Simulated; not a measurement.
Records of electronic-structure calculations.

### ReS2 monolayer (2H): phonons and vibrational spectra

The cell holds 3 atoms: 1 Re and 2 S. Its edges and angles: a = 3.002 Å, b = 3.002 Å, c = 30.000 Å, α = 90.0°, β = 90.0°, γ = 120.0°. Vacuum lies along c.

```xyz
3
Lattice="3.0024 0.0000 0.0000 -1.5012 2.6001 0.0000 0.0000 0.0000 30.0000" Properties=species:S:1:pos:R:3
Re    0.0000    1.7334   10.0000
S     1.5012    0.8667   11.6656
S     1.5012    0.8667    8.3344
```

- method: DFT PBEsol, scalar-relativistic, plane waves, PAW; PAW set soft_1
- program: unnamed code
- settings of one run: cutoff 420 eV, 18×18×1 k-mesh, 6×6×1 q-mesh, Methfessel-Paxton occupations, smearing width 0.2 eV, PAW set soft 1
- cost: 2 runs, 17 min in all on 4 threads of Arm Neoverse V1, shared host (the runs of this entry)
- notes: Values taken over the cell’s volume include its vacuum. The program’s warnings: eigensolver not converged and vibrations at or below zero. With no gap, or one that is small against the smearing, the frequencies hang on the k mesh and the smearing, most of all near Kohn anomalies. The phonon runs are without spin polarisation, although the cell has an odd electron count. In a sheet or slab the interpolated bending branch near Γ is rough, since the rotational sum rule isn’t imposed. Spin-orbit coupling is left out, which can matter for the heavy elements here. The PAW files were made for PBE and serve the other functionals too. A phonon run warned that its eigensolver left some bands unconverged in a pass. The starting cell was built on a prototype and not taken from a measurement. These are harmonic frequencies at zero temperature: anharmonic shifts, linewidths and thermal expansion are left out.
- space group (within 0.01 Å): P-6m2
- area per atom: 2.60 Å²
- electronic character: no gap on this mesh
- highest optical mode at the zone centre (no LO-TO term): 383 cm⁻¹
- lowest optical zone-centre mode: 242 cm⁻¹
- lowest mode on the q mesh (acoustic modes at Γ apart): -221 cm⁻¹
- highest frequency on the path or at a solved wavevector: 383 cm⁻¹
- imaginary modes on the 6×6×1 q mesh: yes

Modes are clearly imaginary (beyond 10i cm⁻¹) at 5 of the 7 irreducible wavevectors, most at q = (0, -0.5, 0) (221.0i cm⁻¹), so this structure is not a minimum of the energy. The optical modes at Γ span 242 to 383 cm⁻¹.

[Logs are printed without paths, hosts, clocks, repeated set-up lines and the standing remarks that a program may print on its own settings, such as how far it seeks lower states.]

[Hosts, paths, dates, database ids (printed as entryN), source tags and the programs' standing remarks are cut or masked in the printed files.]
